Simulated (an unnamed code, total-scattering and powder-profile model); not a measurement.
# A powder scan of ZnGe3P4

Simulated profile: kinematic lines, pseudo-Voigt shape with a Gaussian part from the instrument and a Lorentzian part 0.9λ/(D cos θ) + 4ε tan θ from the sample; no absorption or asymmetry.

Set-up: Co Kα1+Kα2 X-rays, λ = 1.789 Å (Kα1); 5° to 70° in steps of 0.013°; instrument width H² = U tan²θ + V tan θ + W with U = 0.0138, V = -0.00198, W = 0.0108 deg²; strongest peak 10000 counts, Poisson noise, background 5 % of it at low angle. The phase is pure ZnGe3P4. A made-up structure: cell and coordinates come from a PBE relaxation of a made-up starting structure. Peaks picked from the smoothed scan:

| 2θ (°) | height | FWHM (°) |
| --- | --- | --- |
| 32.732 | 100.0 | 0.197 |
| 35.636 | 11.2 | 0.205 |
| 42.320 | 3.2 | 0.229 |
| 51.289 | 19.1 | 0.242 |
| 56.467 | 26.5 | 0.265 |
| 62.166 | 22.5 | 0.275 |
| 68.561 | 2.5 | 0.302 |

Picked widths are read at half the prominence, so those of peaks with close neighbours or at the end of the range are artefacts. Each line has a Kα2 partner, which isn't picked apart here.

Q: What cell do the peaks give, and how far can it be trusted?

On tetragonal axes (1/d² = (h² + k²)/a² + l²/c²) the peaks free of neighbours at other d are 32.732° = 112, 35.636° = 200, 42.320° = 004, 51.289° = 220, 56.467° = 204, 62.166° = 312, 68.561° = 224. Least squares on the picked positions gives a = 5.8474 Å, c = 9.9156 Å, r.m.s. 0.0122° in 2θ. Where Kα1 and Kα2 aren't resolved the maximum lies above the Kα1 position, which biases the cell low.

The simulation used a = 5.8483 Å, c = 9.9170 Å in I-42m, with crystallites of 100 nm; 7 lines above 0.2 % of the strongest lie in the range and 7 maxima were picked. The fitted edges miss the true ones by up to 0.0014 Å.

All indices obey h+k+l=2n, so the lattice is body-centred (I). The space group sets no further condition on zones or rows. Absences alone leave I4, I-4, I4/m, I422, I4mm, I-4m2, I-42m and I4/mmm; intensities must choose among them. The listed lines don't settle it: they also obey conditions that the true group lacks (for one, 0kl: l=2n; hk0: k=2n; hhl: 2h+l=4n), since the lines that break them are weak, overlapped or out of range. Groups such as I4_1/acd, I4_1cd, I4_1/amd, I4_1md, I-42d, I4cm, I-4c2 and I4/mcm, each with conditions of its own, can't be excluded from this list.

Measured cost: 1.8 min on 4 threads of AMD EPYC 7R13 (Zen 3), shared host (unnamed code, cell relaxation, PBE, ZnGe3P4, 8 atoms, k-mesh 7×7×7, cutoff 420 eV).

[A formula made up here can match a known compound.]
